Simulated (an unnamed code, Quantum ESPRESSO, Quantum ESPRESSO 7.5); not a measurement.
**STM maps of graphene, 4×4 cell, one C replaced by B**

Aim: filled- and empty-state images of graphene, 4×4 cell, one C replaced by B in the Tersoff-Hamann picture.

Program: Quantum ESPRESSO 7.5. Level of theory: plane-wave DFT, LDA, GBRV ultrasoft pseudopotentials (geometry and cross-check by the unnamed code with PAW datasets; geometry under PBE). Results are calculated unless marked as measured.

## 1. The starting structure

The cell holds 32 atoms: 1 B and 31 C. Cell: a = 9.868 Å, b = 9.868 Å, c = 15.000 Å, α = 90.0°, β = 90.0°, γ = 120.0°. It derives from C. Vacuum lies along c.

## 2. Geometry from the unnamed code

A relaxation in the unnamed code fixes the structure of this slab for the runs on it.

Contents of input.yaml:

```yaml
crystal:
  lattice:
    - [9.868, 0.0, 0.0]
    - [-4.934, 8.5459386845, 0.0]
    - [0.0, 0.0, 15.0]
  atoms:
    - { symbol: B, position: [0.1666666667, 0.0833333333, 0.5], spin: 1.0 }
    - { symbol: C, position: [0.1666666667, 0.3333333333, 0.5] }
    - { symbol: C, position: [0.1666666667, 0.5833333333, 0.5] }
    - { symbol: C, position: [0.1666666667, 0.8333333333, 0.5] }
    - { symbol: C, position: [0.4166666667, 0.0833333333, 0.5] }
    - { symbol: C, position: [0.4166666667, 0.3333333333, 0.5] }
    - { symbol: C, position: [0.4166666667, 0.5833333333, 0.5] }
    - { symbol: C, position: [0.4166666667, 0.8333333333, 0.5] }
    - { symbol: C, position: [0.6666666667, 0.0833333333, 0.5] }
    - { symbol: C, position: [0.6666666667, 0.3333333333, 0.5] }
    - { symbol: C, position: [0.6666666667, 0.5833333333, 0.5] }
    - { symbol: C, position: [0.6666666667, 0.8333333333, 0.5] }
    - { symbol: C, position: [0.9166666667, 0.0833333333, 0.5] }
    - { symbol: C, position: [0.9166666667, 0.3333333333, 0.5] }
    - { symbol: C, position: [0.9166666667, 0.5833333333, 0.5] }
    - { symbol: C, position: [0.9166666667, 0.8333333333, 0.5] }
    - { symbol: C, position: [0.0833333333, 0.1666666667, 0.5] }
    - { symbol: C, position: [0.0833333333, 0.4166666667, 0.5] }
    - { symbol: C, position: [0.0833333333, 0.6666666667, 0.5] }
    - { symbol: C, position: [0.0833333333, 0.9166666667, 0.5] }
    - { symbol: C, position: [0.3333333333, 0.1666666667, 0.5] }
    - { symbol: C, position: [0.3333333333, 0.4166666667, 0.5] }
    - { symbol: C, position: [0.3333333333, 0.6666666667, 0.5] }
    - { symbol: C, position: [0.3333333333, 0.9166666667, 0.5] }
    - { symbol: C, position: [0.5833333333, 0.1666666667, 0.5] }
    - { symbol: C, position: [0.5833333333, 0.4166666667, 0.5] }
    - { symbol: C, position: [0.5833333333, 0.6666666667, 0.5] }
    - { symbol: C, position: [0.5833333333, 0.9166666667, 0.5] }
    - { symbol: C, position: [0.8333333333, 0.1666666667, 0.5] }
    - { symbol: C, position: [0.8333333333, 0.4166666667, 0.5] }
    - { symbol: C, position: [0.8333333333, 0.6666666667, 0.5] }
    - { symbol: C, position: [0.8333333333, 0.9166666667, 0.5] }
magnetization:
  spin_polarized: true
kpoints:
  mp_grid: { grid: [3, 3, 1] }
hamiltonian:
  xc: pbe
scf:
  occupations: { method: fermi_dirac, width: 0.05 }
  convergence: { dr2_threshold: 1.0e-08 }
relax:
  f_tol: 0.02
output:
  write_potential: true
  write_density: true
  volumetric_format: npy
```

On the command line:

```
> dft run input.yaml --threads 8 --pin off --max-ram 16384MiB --backend cpu --events-out ev --progress --plain --runs-dir out
```

Numbers of over 12 decimals in the logs are rounded to 6 here.

The program printed:

```text
Engine: dft, aarch64-unknown-linux-gnu
Pseudopotentials: kind: paw
Pseudopotential: B, paw, valence charge 3, recommended cutoff 420 eV (normal), B.paw
Pseudopotential: C, paw, valence charge 4, recommended cutoff 420 eV (normal), C.paw
Functional definition: PBE
  parameter kappa = 0.804
  parameter beta = 0.066725
  exchange = pbe_x(kappa = kappa, mu = beta*pi^2/3)
  correlation = pbe_c(beta = beta)
Crystal: 32 atoms, lattice volume = 1264.970 Å³
Basis set: ecut = 420 eV, 24771 PW (Γ), exchange–correlation on 144×144×216 points (8 copies of the dense FFT grid, shifted against one another)
Bands: 96, of which v1, the nominal top of the filled ones, is band 64 counted from 1 (63 counted from 0)
Symmetry: 12 space group operations
Space group: P-6m2 (ITA 187), of the structure as read, at distance tolerance 1.1e-4 Å
Magnetic group: BNS 187.209 (UNI 1439), of the structure as read, at distance tolerance 1.1e-4 Å
k-points: 3 of 9 (time reversal used)
Non-local potential: B, projectors of the file, l = 0: 2, l = 1: 2, l = 2: 1
Non-local potential: C, projectors of the file, l = 0: 2, l = 1: 2, l = 2: 1
PAW form: soft (Blöchl's): semilocal exchange-correlation on the pseudo side does not see the compensation charge
PAW one-centre angular grid: B, 110 points (default); XC on 64 Gauss nodes
PAW one-centre angular grid: C, 110 points (default); XC on 64 Gauss nodes
Initial density: superposition of atomic densities (neutral atoms: chi_scale 0, normalization atom)
Starting moments: Σ|m| = 1 μB on 1 of 32 sites
Initial wavefunctions: pseudopotential atomic-orbital guess
Functional: x = pbe(κ = 0.804, μ = 0.219515), c = pbe(β = 0.066725)
SCF iter   1: F=—  HF=-7953.372513 eV  |F-HF|=—  |Δ(HF+E_count)|=         —  Δρ=3.26e-2 (↑3.13e-2 ↓3.26e-2)  dr2=4.95e1  dr2_m=1.23e-1  M=0.295 μB ∫|m|=0.361 μB  β_m=0.30  ethr=3.10e-3  ⟨swp⟩=12.8  Hψ=3845  notcnv=0  defer=65
preconditioner: auto → LDOS  [metal: Δε(μ)=0.103 eV  Ē_g=15.937 eV  σ=0.050 eV  W_gap=0.43  n_scr=134 (ndim 8)  ℏωp=11.8 eV  f_vac=0.701  D(μ)=6.11/eV (n_scr^D=22)]
spin=Collinear: LDOS preconditioning applied to the charge; magnetization (m = ρ↑ − ρ↓) channel mixes plain (no charge-response kernel on spin).
SCF iter   2: F=—  HF=-7941.840646 eV  |F-HF|=—  |Δ(HF+E_count)|=    1.15e1  Δρ=2.12e-2 (↑2.02e-2 ↓2.12e-2)  dr2=2.19e1  dr2_m=6.25e-2  M=0.274 μB ∫|m|=0.325 μB  β_m=0.30  ethr=3.10e-3  ⟨swp⟩=2.3  Hψ=1114  notcnv=0  defer=140
SCF iter   3: F=—  HF=-7933.147945 eV  |F-HF|=—  |Δ(HF+E_count)|=    8.69e0  Δρ=4.39e-3 (↑4.03e-3 ↓4.39e-3)  dr2=5.46e-1  dr2_m=3.17e-2  M=0.261 μB ∫|m|=0.309 μB  β_m=0.30  ethr=3.10e-3  ⟨swp⟩=3.5  Hψ=967  notcnv=0  defer=140
SCF iter   4: F=—  HF=-7933.420671 eV  |F-HF|=—  |Δ(HF+E_count)|=   2.73e-1  Δρ=2.90e-3 (↑2.52e-3 ↓2.90e-3)  dr2=2.63e-1  dr2_m=1.72e-2  M=0.231 μB ∫|m|=0.261 μB  β_m=0.30  ethr=4.30e-4  ⟨swp⟩=4.3  Hψ=848  notcnv=0  defer=140
SCF iter   5: F=—  HF=-7933.593771 eV  |F-HF|=—  |Δ(HF+E_count)|=   1.73e-1  Δρ=1.41e-3 (↑9.09e-4 ↓1.41e-3)  dr2=6.31e-2  dr2_m=9.57e-3  M=0.205 μB ∫|m|=0.231 μB  β_m=0.30  ethr=2.07e-4  ⟨swp⟩=3.2  Hψ=649  notcnv=0  defer=141
SCF iter   6: F=—  HF=-7933.592820 eV  |F-HF|=—  |Δ(HF+E_count)|=   9.51e-4  Δρ=1.04e-3 (↑7.88e-4 ↓1.04e-3)  dr2=2.89e-2  dr2_m=5.51e-3  M=0.182 μB ∫|m|=0.206 μB  β_m=0.30  ethr=4.97e-5  ⟨swp⟩=2.5  Hψ=836  notcnv=0  defer=141
SCF iter   7: F=—  HF=-7933.603842 eV  |F-HF|=—  |Δ(HF+E_count)|=   1.10e-2  Δρ=6.73e-4 (↑4.92e-4 ↓6.73e-4)  dr2=5.82e-3  dr2_m=3.20e-3  M=0.162 μB ∫|m|=0.183 μB  β_m=0.30  ethr=2.27e-5  ⟨swp⟩=3.0  Hψ=713  notcnv=0  defer=141
Mixer restart at iter 7: flushing history
spin-set hold released at iteration 7 (site moments contracting): the magnetisation degrees of freedom join the quasi-Newton model from the next iteration; the mixer history was flushed
SCF iter   8: F=—  HF=-7933.606458 eV  |F-HF|=—  |Δ(HF+E_count)|=   2.62e-3  Δρ=5.29e-4 (↑3.69e-4 ↓5.29e-4)  dr2=4.28e-3  dr2_m=1.91e-3  M=0.145 μB ∫|m|=0.164 μB  β_m=0.65  ethr=4.59e-6  ⟨swp⟩=1.3  Hψ=548  notcnv=0  defer=141
SCF iter   9: F=—  HF=-7933.610568 eV  |F-HF|=—  |Δ(HF+E_count)|=   4.11e-3  Δρ=1.38e-4 (↑1.00e-4 ↓1.38e-4)  dr2=1.19e-3  dr2_m=7.96e-5  M=0.071 μB ∫|m|=0.085 μB  β_m=0.72  ethr=3.37e-6  ⟨swp⟩=2.3  Hψ=797  notcnv=0  defer=141
SCF iter  10: F=—  HF=-7933.610706 eV  |F-HF|=—  |Δ(HF+E_count)|=   1.38e-4  Δρ=8.01e-5 (↑8.01e-5 ↓6.79e-5)  dr2=3.46e-4  dr2_m=3.56e-5  M=0.038 μB ∫|m|=0.051 μB  β_m=0.86  ethr=9.35e-7  ⟨swp⟩=2.2  Hψ=743  notcnv=0  defer=141
SCF iter  11: F=—  HF=-7933.610776 eV  |F-HF|=—  |Δ(HF+E_count)|=   7.01e-5  Δρ=3.19e-5 (↑2.63e-5 ↓3.19e-5)  dr2=3.22e-5  dr2_m=5.99e-6  M=0.008 μB ∫|m|=0.017 μB  β_m=0.89  ethr=2.73e-7  ⟨swp⟩=2.0  Hψ=785  notcnv=0  defer=141
SCF iter  12: F=—  HF=-7933.610755 eV  |F-HF|=—  |Δ(HF+E_count)|=   2.19e-5  Δρ=1.64e-5 (↑1.64e-5 ↓9.14e-6)  dr2=3.43e-6  dr2_m=1.26e-6  M=0.001 μB ∫|m|=0.007 μB  β_m=0.89  ethr=2.53e-8  ⟨swp⟩=2.0  Hψ=849  notcnv=0  defer=141
SCF iter  13: F=—  HF=-7933.610691 eV  |F-HF|=—  |Δ(HF+E_count)|=   6.38e-5  Δρ=5.45e-6 (↑3.11e-6 ↓5.45e-6)  dr2=1.31e-7  dr2_m=1.93e-7  M=0.000 μB ∫|m|=0.003 μB  β_m=0.95  ethr=2.70e-9  ⟨swp⟩=2.0  Hψ=836  notcnv=0  defer=141
SCF iter  14: F=—  HF=-7933.610691 eV  |F-HF|=—  |Δ(HF+E_count)|=   6.84e-7  Δρ=1.79e-6 (↑1.79e-6 ↓1.16e-6)  dr2=2.58e-8  dr2_m=2.04e-8  M=0.000 μB ∫|m|=0.001 μB  β_m=0.96  ethr=1.03e-10  ⟨swp⟩=3.2  Hψ=946  notcnv=0  defer=141
SCF iter  15: F=—  HF=-7933.610692 eV  |F-HF|=—  |Δ(HF+E_count)|=   2.49e-7  Δρ=6.02e-7 (↑5.17e-7 ↓6.02e-7)  dr2=4.56e-9  dr2_m=2.93e-9  M=0.000 μB ∫|m|=0.000 μB  β_m=0.98  ethr=7.87e-12  ⟨swp⟩=8.0  Hψ=3158  notcnv=0
SCF iter  16: F=—  HF=-7933.610692 eV  |F-HF|=—  |Δ(HF+E_count)|=   2.81e-8  Δρ=2.37e-7 (↑2.37e-7 ↓1.97e-7)  dr2=5.74e-10  dr2_m=4.68e-10  M=0.000 μB ∫|m|=0.000 μB  β_m=0.99  ethr=3.59e-12  ⟨swp⟩=7.0  Hψ=2816  notcnv=0
SCF iter  17: F=—  HF=-7933.610692 eV  |F-HF|=—  |Δ(HF+E_count)|=   4.78e-9  Δρ=1.21e-7 (↑1.21e-7 ↓1.07e-7)  dr2=1.65e-10  dr2_m=1.31e-10  M=0.000 μB ∫|m|=0.000 μB  β_m=0.99  ethr=1.00e-12  ⟨swp⟩=7.0  Hψ=2623  notcnv=0
SCF iter  18: F=-7933.610692 eV  HF=-7933.610692 eV  |F-HF|=2.20e-10  |Δ(HF+E_count)|=   1.04e-9  Δρ=5.41e-8 (↑4.54e-8 ↓5.41e-8)  dr2=3.91e-11  dr2_m=2.18e-11  M=0.000 μB ∫|m|=0.000 μB  ethr=1.00e-12  ⟨swp⟩=6.2  Hψ=2468  notcnv=0
[...]
SCF iter   6: F=-7933.963961 eV  HF=-7933.963961 eV  |F-HF|=6.91e-11  |Δ(HF+E_count)|=  8.33e-10  Δρ=2.88e-7 (↑2.88e-7 ↓2.75e-7)  dr2=2.40e-9  dr2_m=7.29e-12  M=0.000 μB ∫|m|=0.000 μB  ethr=7.87e-12  ⟨swp⟩=8.0  Hψ=2951  notcnv=0
the starting moments were not kept: the SCF closed with an absolute magnetisation of 1.0e-5 μB, where they sum to 1 μB in size (1 site). That is at most 0.1 of that sum. Measured as dr2_m measures the in/out step, that magnetisation stands 4.1e-12 eV from none, at or under the dr2_threshold of 1.0e-8 eV: it is no larger than a step whose dr2_m would equal this threshold.
SCF 4 converged in 6 iterations: F = -7933.963961 eV  dr2 = 2.40e-9
  greatest PAW one-centre occupation: 0.683 electrons in one spin orbital (limit 2), on the C atom at site 19 (counted from 0), in its partial waves of l = 0
relax step   4: F+E_penalty+E_count = -7933.96396058 eV  Δ(F+E_penalty+E_count) = -3.791e-4 eV  max|allowed force component| = 1.936e-3 eV/Å  Δτ_max = 0.0012 Å  (6 SCF iters, accepted)
NSCF: frozen V_eff on 3 k-points
the search or the solves at the SCF's close seem to have found levels that the self-consistency loop had missed (the run counts 14). By its estimate they hold under 1e-12 electrons; where the run keeps them, the occupations were computed again with them
WARN: The input density's exchange-correlation potential varies sharply where the density is thin. Do not read a vacuum level from v_tot or v_xc, or from such a field of the output density. On a cell that repeats whose density bears no net charge and no dipole along the vacuum's axis use v_es (v_loc + v_h of the components); under efield.dipole_correction with no amplitude use v_es + v_field, which holds any external [...]
SCF converged after 6 iterations
Magnetization: 0.0000 μB (63.5000 up, 63.5000 down)
Absolute magnetization: 0.0000 μB (∫|ρ↑−ρ↓|, with the PAW one-centre terms)
Spin contamination: 0.0000 ħ² per cell (⟨S²⟩ above its minimum at these occupations)
Per-site moments (μB) at R_I (Å): [(2.678862862442089e-7, 0.613089), (-3.7784541851736614e-8, 0.580018), (-2.4419874767638057e-7, 0.583912), (-3.778454186735625e-8, 0.580018), (-3.7784541877313905e-8, 0.580018), (-3.7784541857687483e-8, 0.580018), (-2.576080019906317e-7, 0.584026), (-2.5760800198935025e-7, 0.584026), (-2.441987476871435e-7, 0.583912), (4.513788545115364e-8, 0.585957), (-2.441987476828244e-7, 0.583912 [...]
Free energy (F): -7933.963961 eV
Harris-Foulkes:  -7933.963961 eV  (|F-HF|=6.91e-11)
Internal energy: -7933.918560 eV  (E = F + TS)
E sigma→0 (E₀):  -7933.941260 eV
Entropy (-TS):   -0.045401 eV (-1.419 meV/atom)
Fermi energy:    -2.636311 eV
--- Per-component energies (eV) ---
  E_band       = -1365.973111
  E_kinetic    = 2873.161479
  E_local      = -37311.978610  (includes V_loc(G=0)·N_el)
  E_nonlocal   = 861.778178
  E_hartree    = 17153.424573
  E_xc         = -1521.278883
  E_vxc        = -1881.502873  (∫ρ·V_xc dr)
  E_paw        = -3158.940695  (= ΣΔE_a)
  E_vpaw       = -214.280650  (= ΣTr[D̂ρ^β])
  E_aug_tail   = 0.000231  (compensation charges beyond the density's cutoff)
  E_ewald      = 13169.915168
  E_smearing   = -0.045401  (= −TS)
  E_closure    = -0.000000  (closes the sum)
  Σ components = -7933.963961   (vs F -7933.963961, Δ=0.00e0)
--- Forces (eV/Å), atoms counted from 1 ---
  atom   1  B      0.00000000     0.00000000     0.00000000
  atom   2  C     -0.00028890    -0.00067945     0.00000000
  atom   3  C      0.00113639     0.00065610     0.00000000
  atom   4  C     -0.00073288     0.00008953     0.00000000
  atom   5  C     -0.00044397     0.00058993     0.00000000
  atom   6  C      0.00028890    -0.00067945     0.00000000
  atom   7  C      0.00000000    -0.00021535     0.00000000
  atom   8  C     -0.00018650     0.00010768     0.00000000
  atom   9  C      0.00000000    -0.00131219     0.00000000
  atom  10  C      0.00079991     0.00046183     0.00000000
  atom  11  C     -0.00113639     0.00065610     0.00000000
  atom  12  C      0.00018650     0.00010768     0.00000000
  atom  13  C      0.00044397     0.00058993     0.00000000
  atom  14  C     -0.00079991     0.00046183     0.00000000
  atom  15  C      0.00000000    -0.00092366     0.00000000
  atom  16  C      0.00073288     0.00008953     0.00000000
  atom  17  C      0.00024136    -0.00013935     0.00000000
  atom  18  C      0.00037504     0.00020697     0.00000000
  atom  19  C      0.00036676     0.00022131     0.00000000
  atom  20  C      0.00000000     0.00027870     0.00000000
  atom  21  C     -0.00024136    -0.00013935     0.00000000
  atom  22  C      0.00000000     0.00193613     0.00000000
  atom  23  C     -0.00118804    -0.00068592     0.00000000
  atom  24  C      0.00167674    -0.00096806     0.00000000
  atom  25  C     -0.00000828    -0.00042828     0.00000000
  atom  26  C     -0.00037504     0.00020697     0.00000000
  atom  27  C      0.00118804    -0.00068592     0.00000000
  atom  28  C      0.00000000     0.00137183     0.00000000
  atom  29  C      0.00000828    -0.00042828     0.00000000
  atom  30  C      0.00000000    -0.00000000     0.00000000
  atom  31  C     -0.00036676     0.00022131     0.00000000
  atom  32  C     -0.00167674    -0.00096806     0.00000000
  max |Σ_I F_I| component: 3.14e-18 eV/Å
--- Band table (eV; the first three rows and the last of 6) ---
  k-point 0 ↑: bands = [... 60 lower, -4.2201, -4.0223, -4.0223, -3.1042, 0.0068, 0.0068, 0.0809, 0.9841, ... 28 higher]
  k-point 1 ↑: bands = [... 60 lower, -4.1427, -3.7214, -3.0974, -2.6532, -0.4083, -0.2362, 0.2818, 0.3326, ... 28 higher]
  k-point 2 ↑: bands = [... 60 lower, -3.5864, -3.3954, -3.0552, -1.6730, -1.4823, -0.2509, -0.1751, -0.0039, ... 28 higher]
  k-point 2 ↓: bands = [... 60 lower, -3.5864, -3.3954, -3.0552, -1.6730, -1.4823, -0.2509, -0.1751, -0.0039, ... 28 higher]
--- Relaxed structure (4 steps of the walk, 4 accepted, 0 SCFs on fresh bases) ---
  F+E_penalty+E_count = -7933.96396058 eV   max|allowed force component| = 1.936e-3 eV/Å
  atoms:
    - { symbol: B, position: [0.166667, 0.083333, 0.5] }
    - { symbol: C, position: [0.165375, 0.334779, 0.5] }
    - { symbol: C, position: [0.166839, 0.583420, 0.5] }
    - { symbol: C, position: [0.165375, 0.830597, 0.5] }
    - { symbol: C, position: [0.419403, 0.084625, 0.5] }
    - { symbol: C, position: [0.419403, 0.334779, 0.5] }
    - { symbol: C, position: [0.416352, 0.582704, 0.5] }
    - { symbol: C, position: [0.416352, 0.833648, 0.5] }
    - { symbol: C, position: [0.666580, 0.083161, 0.5] }
    - { symbol: C, position: [0.667114, 0.333557, 0.5] }
    - { symbol: C, position: [0.666580, 0.583420, 0.5] }
    - { symbol: C, position: [0.667296, 0.833648, 0.5] }
    - { symbol: C, position: [0.915221, 0.084625, 0.5] }
    - { symbol: C, position: [0.916443, 0.333557, 0.5] }
    - { symbol: C, position: [0.916443, 0.582886, 0.5] }
    - { symbol: C, position: [0.915221, 0.830597, 0.5] }
    - { symbol: C, position: [0.079709, 0.170291, 0.5] }
    - { symbol: C, position: [0.083109, 0.417784, 0.5] }
    - { symbol: C, position: [0.083109, 0.665325, 0.5] }
    - { symbol: C, position: [0.079709, 0.909417, 0.5] }
    - { symbol: C, position: [0.340583, 0.170291, 0.5] }
    - { symbol: C, position: [0.333516, 0.417033, 0.5] }
    - { symbol: C, position: [0.332976, 0.666488, 0.5] }
    - { symbol: C, position: [0.333516, 0.916484, 0.5] }
    - { symbol: C, position: [0.584675, 0.166891, 0.5] }
    - { symbol: C, position: [0.584675, 0.417784, 0.5] }
    - { symbol: C, position: [0.583512, 0.666488, 0.5] }
    - { symbol: C, position: [0.583512, 0.917024, 0.5] }
    - { symbol: C, position: [0.832216, 0.166891, 0.5] }
    - { symbol: C, position: [0.833333, 0.416667, 0.5] }
    - { symbol: C, position: [0.832216, 0.665325, 0.5] }
    - { symbol: C, position: [0.832967, 0.916484, 0.5] }
```

It took 38 s on 8 threads of Arm Neoverse V2, shared host; peak memory 3.4 GiB; 4.7 min of CPU time.

Relaxation path:

```
step  energy less that of the first step (eV)  largest force component (eV/Å)
   1                                   0.0000                          3.5863
   2                                  -0.3055                          1.3154
   3                                  -0.3529                          0.0942
   4                                  -0.3533                          0.0019
```

Forces are held to the 12 operations that the run works with; a distortion that breaks them can't arise in this run.

The atoms that moved most (Å):

```csv
atom,dx,dy,dz,length
C21,0.054,0.031,0.000,0.062
C17,-0.054,0.031,0.000,0.062
C20,0.000,-0.062,0.000,0.062
C13,-0.021,0.011,0.000,0.023
C4,0.001,-0.023,0.000,0.023
C5,0.021,0.011,0.000,0.023
C6,0.020,0.012,0.000,0.023
C16,-0.001,-0.023,0.000,0.023
```

Final coordinates:

```cif
data_structure
_symmetry_space_group_name_H-M 'P 1'
_symmetry_Int_Tables_number 1
_cell_length_a 9.8680
_cell_length_b 9.8680
_cell_length_c 15.0000
_cell_angle_alpha 90.000
_cell_angle_beta 90.000
_cell_angle_gamma 120.000
_cell_volume 1264.97
loop_
_atom_site_label
_atom_site_type_symbol
_atom_site_fract_x
_atom_site_fract_y
_atom_site_fract_z
_atom_site_occupancy
B1 B 0.16667 0.08333 0.50000 1
C2 C 0.16538 0.33478 0.50000 1
C3 C 0.16684 0.58342 0.50000 1
C4 C 0.16538 0.83060 0.50000 1
C5 C 0.41940 0.08462 0.50000 1
C6 C 0.41940 0.33478 0.50000 1
C7 C 0.41635 0.58270 0.50000 1
C8 C 0.41635 0.83365 0.50000 1
C9 C 0.66658 0.08316 0.50000 1
C10 C 0.66711 0.33356 0.50000 1
C11 C 0.66658 0.58342 0.50000 1
C12 C 0.66730 0.83365 0.50000 1
C13 C 0.91522 0.08462 0.50000 1
C14 C 0.91644 0.33356 0.50000 1
C15 C 0.91644 0.58289 0.50000 1
C16 C 0.91522 0.83060 0.50000 1
C17 C 0.07971 0.17029 0.50000 1
C18 C 0.08311 0.41778 0.50000 1
C19 C 0.08311 0.66533 0.50000 1
C20 C 0.07971 0.90942 0.50000 1
C21 C 0.34058 0.17029 0.50000 1
C22 C 0.33352 0.41703 0.50000 1
C23 C 0.33298 0.66649 0.50000 1
C24 C 0.33352 0.91648 0.50000 1
C25 C 0.58467 0.16689 0.50000 1
C26 C 0.58467 0.41778 0.50000 1
C27 C 0.58351 0.66649 0.50000 1
C28 C 0.58351 0.91702 0.50000 1
C29 C 0.83222 0.16689 0.50000 1
C30 C 0.83333 0.41667 0.50000 1
C31 C 0.83222 0.66533 0.50000 1
C32 C 0.83297 0.91648 0.50000 1
```

The relaxation lowers the energy by 11 meV an atom.

Numbers from this step:

| Quantity | Value |
| --- | --- |
| free energy | -7933.9640 eV |
| energy at zero smearing | -7933.9413 eV |
| smearing term TS | 0.04540 eV |
| Fermi energy | -2.636 eV |
| symmetry operations | 12 |

(Continued in part 2 of 5.)

[Logs are printed without paths, hosts, clocks, repeated set-up lines and the standing remarks that a program may print on its own settings, such as how far it seeks lower states.]

[Hosts, paths, dates, database ids (printed as entryN), source tags and the programs' standing remarks are cut or masked in the printed files.]

[Maps of the electrostatic potential energy from the unnamed code leave out the sawtooth potential of an applied field or a dipole correction, so their vacuum need not be flat; planar profiles and work functions include it.]
